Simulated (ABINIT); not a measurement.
**TlBr3 (Pm-3m): zone-centre phonons**

Which modes does TlBr3 (Pm-3m) have at the zone centre?

Main program and level: ABINIT 10.8.3; DFT LDA, scalar-relativistic, plane waves, HGH norm-conserving pseudopotentials.

Report form: the programs' logs are mostly left out.

The structure was built from a prototype and need not be the compound's stable phase.

### Step 1. The structure

The structure is cubic, space group Pm-3m (No. 221). Conventional cell: a = 5.519 Å, b = 5.519 Å, c = 5.519 Å, α = 90.00°, β = 90.00°, γ = 90.00°. Nearest to Tl lie 6 Br at 2.76 Å. Nearest to Br lie 2 Tl at 2.76 Å. Farther neighbours and most contacts between anions are not listed.

### Step 2. A probe with smearing

A first run with smearing and empty bands tells whether the crystal has a gap, which decides between fixed occupations and smearing later on.

Input file probe.abi:

```
# ground state
tolvrs 1.0d-08
prtden 1
prtwf 1

# basis, mesh and filling
ecut 20.0
ixc 7
ngkpt 4 4 4
nshiftk 1
shiftk 0.0 0.0 0.0
istwfk *1
occopt 7
tsmear 0.005
nband 19
nstep 100
diemac 9.0
prtebands 0
prtgsr 0

# cell and atoms
acell 3*1.0 Angstrom
rprim 
    5.5193 0.0 0.0
    0.0 5.5193 0.0
    0.0 0.0 5.5193
ntypat 2
znucl 81 35
natom 4
typat 1 2 2 2
xred 
    0.0 0.0 0.0
    0.5 0.0 0.0
    0.0 0.5 0.0
    0.0 0.0 0.5
pp_dirpath "./pseudo"
pseudos "Tl.hgh, Br.hgh"
```

Command:

```bash
$ OMP_NUM_THREADS=1 mpirun -n 4 abinit probe.abi > probe.log
```

Elapsed: 10 s, on 4 MPI ranks of Arm Neoverse V1, shared host; 40 s of CPU time.

Read from the output:

```
volume per atom   : 42.03 Å³
pressure          : -4.120 GPa
gap on the k-mesh : 0 eV
```

No gap opens on this mesh, so smearing is kept; the printed pressure holds the stress of the finite basis too.

### Step 3. Rough relaxation

The typed start is rough, so a first relaxation with smearing and loose thresholds takes it towards rest cheaply.

Input file prerelax.abi:

```
# relaxation
ionmov 2
optcell 2
dilatmx 1.15
chkdilatmx 0
ntime 40
tolmxf 3.0d-04
tolvrs 1.0d-10
prtwf 0
prtden 0
chksymtnons 0

# basis, mesh and filling
ecut 21.0
ecutsm 3.0
ixc 7
ngkpt 4 4 4
nshiftk 1
shiftk 0.0 0.0 0.0
istwfk *1
occopt 7
tsmear 0.005
nband 19
nstep 100
diemac 1000000.0
prtebands 0
prtgsr 0

# cell and atoms
acell 3*1.0 Angstrom
rprim 
    5.5193 0.0 0.0
    0.0 5.5193 0.0
    0.0 0.0 5.5193
ntypat 2
znucl 81 35
natom 4
typat 1 2 2 2
xred 
    0.0 0.0 0.0
    0.5 0.0 0.0
    0.0 0.5 0.0
    0.0 0.0 0.5
pp_dirpath "./pseudo"
pseudos "Tl.hgh, Br.hgh"
```

Command:

```bash
$ OMP_NUM_THREADS=1 mpirun -n 4 abinit prerelax.abi > prerelax.log
```

Wall time 72 s (4 MPI ranks).

Relaxation path:

```
step  energy less that of the first step (eV)  largest force (eV/Å)  volume (Å³)
   1                                   0.0000                0.0000       168.13
   2                                  -0.0204                0.0000       166.82
   3                                  -0.1504                0.0000       146.88
   4                                  -0.1581                0.0000       151.00
   5                                  -0.1584                0.0000       150.40
```

```
conventional cell, symmetrised  before  after   change
                         a (Å)   5.519  5.318   -3.6 %
                         b (Å)   5.519  5.318   -3.6 %
                         c (Å)   5.519  5.318   -3.6 %
              volume (Å³/atom)   42.03  37.60  -10.5 %
```

Final coordinates:

```xyz
4
Lattice="5.3180 0.0000 0.0000 0.0000 5.3180 0.0000 0.0000 0.0000 5.3180" Properties=species:S:1:pos:R:3 pbc="T T T"
Tl    0.0000    0.0000    0.0000
Br    2.6590    0.0000    0.0000
Br    0.0000    2.6590    0.0000
Br    0.0000    0.0000    2.6590
```

This step gave:

| Quantity | Value |
| --- | --- |
| volume per atom | 37.60 Å³ |
| pressure | -0.005052 GPa |

The volume changes by -10.5 % in this run and stands -10.5 % from the first cell.

### Step 4. Relaxing the cell and atoms

The harmonic expansion needs vanishing forces, and a free crystal bears no stress, so cell and atoms are brought to rest. Stress is more sensitive to the basis than forces are: the last 3 Ha under the cutoff are smoothed with ecutsm, and the cutoff is raised above that of the later runs.

Input file relax.abi:

```
# relaxation
ionmov 2
optcell 2
dilatmx 1.08
ntime 40
tolmxf 1.0d-05
tolvrs 1.0d-14
prtwf 0
prtden 0
chksymtnons 0

# basis, mesh and filling
ecut 26.0
ecutsm 3.0
ixc 7
ngkpt 6 6 6
nshiftk 1
shiftk 0.0 0.0 0.0
istwfk *1
occopt 3
tsmear 0.01
nband 19
nstep 100
diemac 1000000.0
prtebands 0
prtgsr 0

# cell and atoms
acell 3*1.0 Angstrom
rprim 
    5.317994753 0.0 0.0
    0.0 5.317994753 0.0
    0.0 0.0 5.317994753
ntypat 2
znucl 81 35
natom 4
typat 1 2 2 2
xred 
    0.0 0.0 0.0
    0.5 0.0 0.0
    0.0 0.5 0.0
    0.0 0.0 0.5
pp_dirpath "./pseudo"
pseudos "Tl.hgh, Br.hgh"
```

Command:

```bash
$ OMP_NUM_THREADS=1 mpirun -n 4 abinit relax.abi > relax.log
```

The job ended after 1.8 min (4 MPI ranks; 7.1 min of CPU time).

The steps of the relaxation:

```
step  energy less that of the first step (eV)  largest force (eV/Å)  volume (Å³)
   1                                   0.0000                0.0000       150.40
   2                                  -0.0005                0.0000       150.59
   3                                  -0.0027                0.0000       152.54
   4                                  -0.0027                0.0000       152.60
```

```
conventional cell, symmetrised  before  after  change
                         a (Å)   5.318  5.344  +0.5 %
                         b (Å)   5.318  5.344  +0.5 %
                         c (Å)   5.318  5.344  +0.5 %
              volume (Å³/atom)   37.60  38.15  +1.5 %
```

Final coordinates:

```xyz
4
Lattice="5.3438 0.0000 0.0000 0.0000 5.3438 0.0000 0.0000 0.0000 5.3438" Properties=species:S:1:pos:R:3 pbc="T T T"
Tl    0.0000    0.0000    0.0000
Br    2.6719    0.0000    0.0000
Br    0.0000    2.6719    0.0000
Br    0.0000    0.0000    2.6719
```

This step gave:

```yaml
volume_per_atom: 38.15 Å³
pressure: 2.87e-4 GPa
```

The volume changes by +1.5 % in this run and stands -9.2 % from the first cell.

### Step 5. Ground state

First-order wavefunctions inherit every error of the ground state, hence the very tight tolvrs. Smearing stays on, as the first look found no gap above 0.3 eV.

Input file gs.abi:

```
# ground state
tolvrs 1.0d-16
prtden 1
prtwf 1

# basis, mesh and filling
ecut 20.0
ixc 7
ngkpt 6 6 6
nshiftk 1
shiftk 0.0 0.0 0.0
istwfk *1
occopt 3
tsmear 0.01
nband 19
nstep 100
diemac 1000000.0
prtebands 0
prtgsr 0

# cell and atoms
acell 3*1.0 Angstrom
rprim 
    5.343779005 0.0 0.0
    0.0 5.343779005 0.0
    0.0 0.0 5.343779005
ntypat 2
znucl 81 35
natom 4
typat 1 2 2 2
xred 
    0.0 0.0 0.0
    0.5 0.0 0.0
    0.0 0.5 0.0
    0.0 0.0 0.5
pp_dirpath "./pseudo"
pseudos "Tl.hgh, Br.hgh"
```

Command:

```bash
$ OMP_NUM_THREADS=1 mpirun -n 4 abinit gs.abi > gs.log
```

It took 21 s on 4 MPI ranks.

Read from the output:

```
pressure : -1.682 GPa
```

The cell stands at -1.7 GPa: the relaxation ran with a smoothed and higher cutoff, and the difference is a stress of the finite basis.

### Step 6. Zone-centre response

At q = 0 one unit cell holds all displacements. The response is solved for single atoms along the cell's directions, and symmetry skips those that follow from others. The crystal is treated as a metal, which screens a static field, so no field response is asked.

Input file dfpt_gamma.abi:

```

# common to the responses
getwfk_filepath "gso_WFK"
kptopt 2
nqpt 1
qpt 0.0 0.0 0.0
asr 0
chneut 0

# displacements
rfphon 1
rfatpol 1 4
rfdir 1 1 1
tolvrs 1.0d-10
prtwf 0

# basis, mesh and filling
ecut 20.0
ixc 7
ngkpt 6 6 6
nshiftk 1
shiftk 0.0 0.0 0.0
istwfk *1
occopt 3
tsmear 0.01
nband 19
nstep 100
diemac 1000000.0
prtebands 0
prtgsr 0

# cell and atoms
acell 3*1.0 Angstrom
rprim 
    5.343779005 0.0 0.0
    0.0 5.343779005 0.0
    0.0 0.0 5.343779005
ntypat 2
znucl 81 35
natom 4
typat 1 2 2 2
xred 
    0.0 0.0 0.0
    0.5 0.0 0.0
    0.0 0.5 0.0
    0.0 0.0 0.5
pp_dirpath "./pseudo"
pseudos "Tl.hgh, Br.hgh"
```

Command:

```bash
$ OMP_NUM_THREADS=1 mpirun -n 4 abinit dfpt_gamma.abi > dfpt_gamma.log
```

Run time: 2.7 min. Hardware: 4 MPI ranks.

Numbers from this step:

| Property | Result |
| --- | --- |
| largest acoustic frequency at the zone centre before the sum rule | -1.82 cm⁻¹ |
| highest optical zone-centre mode (no LO-TO term) | 141.6 cm⁻¹ |
| lowest optical zone-centre mode | -51.52 cm⁻¹ |

The acoustic modes at Γ come out as far as 1.8 cm⁻¹ from zero, where they should vanish, a small numerical error. The lowest optical mode is imaginary, 52i cm⁻¹, an instability at this level and on this k mesh.

### Step 7. Zone-centre analysis

anaddb reads the merged derivatives and imposes the acoustic sum rule.

Input file anaddb.abi:

```
ddb_filepath "gamma_DDB"
output_file "anaddb.abo"
outdata_prefix "anaddb"
asr 1
chneut 1
enunit 2
eivec 1
nph1l 1
qph1l 0.0 0.0 0.0 1.0
```

Input file mrgddb.in:

```
gamma_DDB
merged
2
dfpt_gammao_DDB
gso_DDB
```

Command:

```bash
$ mrgddb < mrgddb.in > mrgddb.log
$ OMP_NUM_THREADS=1 anaddb anaddb.abi > anaddb.log
```

Run time: 0.51 s. Hardware: 1 thread.

Read from the output:

| Item | Value |
| --- | --- |
| highest optical zone-centre mode (no LO-TO term) | 141.7 cm⁻¹ |
| lowest optical zone-centre mode | -51.5 cm⁻¹ |

No LO-TO term; unit eigenvectors of the mass-weighted matrix, from anaddb's displacements. Modes at Γ, with each element's share of the kinetic energy (negative means imaginary):

```
mode  frequency (cm⁻¹)  symmetry  Tl %  Br %
   1             -51.5       T1u    40    60
   2             -51.5       T1u    40    60
   3             -51.5       T1u    40    60
   4             -28.6       T2u     0   100
   5             -28.6       T2u     0   100
   6             -28.6       T2u     0   100
   7               0.0  acoustic    46    54
   8               0.0  acoustic    46    54
   9               0.0  acoustic    46    54
  10             141.7       T1u    14    86
  11             141.7       T1u    14    86
  12             141.7       T1u    14    86
```

Displacements in mode 1 (-51.5 cm⁻¹), the largest set to 1:
```
Tl1  0.00  0.00  0.72
Br2  0.00  0.00 -1.00
Br3  0.00  0.00 -1.00
Br4  0.00  0.00  0.15
```

Displacements in mode 10 (141.7 cm⁻¹), the largest set to 1:
```
Tl1  0.00  0.00  0.26
Br2  0.00  0.00  0.17
Br3  0.00  0.00  0.17
Br4  0.00  0.00 -1.00
```

The rule moves no optical mode by more than 0.1 cm⁻¹.

### Step 8. Summary of results

```yaml
space_group_after_relaxation: Pm-3m
volume_per_atom: 38.1 Å³
highest_optical_zone_centre_mode_no_lo_to_term: 141.7 cm⁻¹
lowest_optical_zone_centre_mode: -51.5 cm⁻¹
imaginary_optical_modes_at_the_zone_centre_no_q_mesh_in_this_session: yes
```

In words: At the LDA level the optical modes of TlBr3 (Pm-3m) at the zone centre run from 52i to 142 cm⁻¹, so the structure is a saddle point, with 6 modes beyond 10i cm⁻¹ there. The base run prints -1.7 GPa, mostly the error of a finite basis; the relaxation, with a smoothed and higher cutoff, had brought the cell to rest. An error of this size shows a cutoff that is short for these files. These are harmonic frequencies: anharmonic shifts and widths and the lattice's thermal expansion are left out. The Fermi-Dirac smearing of 0.01 Ha is an electronic temperature of 3158 K, which adds a pressure of its own and can shift the volume and soft modes. Spin-orbit coupling is left out, which can matter for the heavy elements here. The HGH files keep few electrons and have no core correction, which is cheap but rough for Tl. In a metal the frequencies hang on the k mesh and the smearing, most of all near Kohn anomalies. The structure is a hypothetical one, built on a prototype.

[Host names and launcher messages were left out of these logs when they were recorded.]

[Logs are printed without paths, hosts, clocks, repeated set-up lines and the standing remarks that a program may print on its own settings, such as how far it seeks lower states.]

[Hosts, paths, dates, database ids (printed as entryN), source tags and the programs' standing remarks are cut or masked in the printed files.]
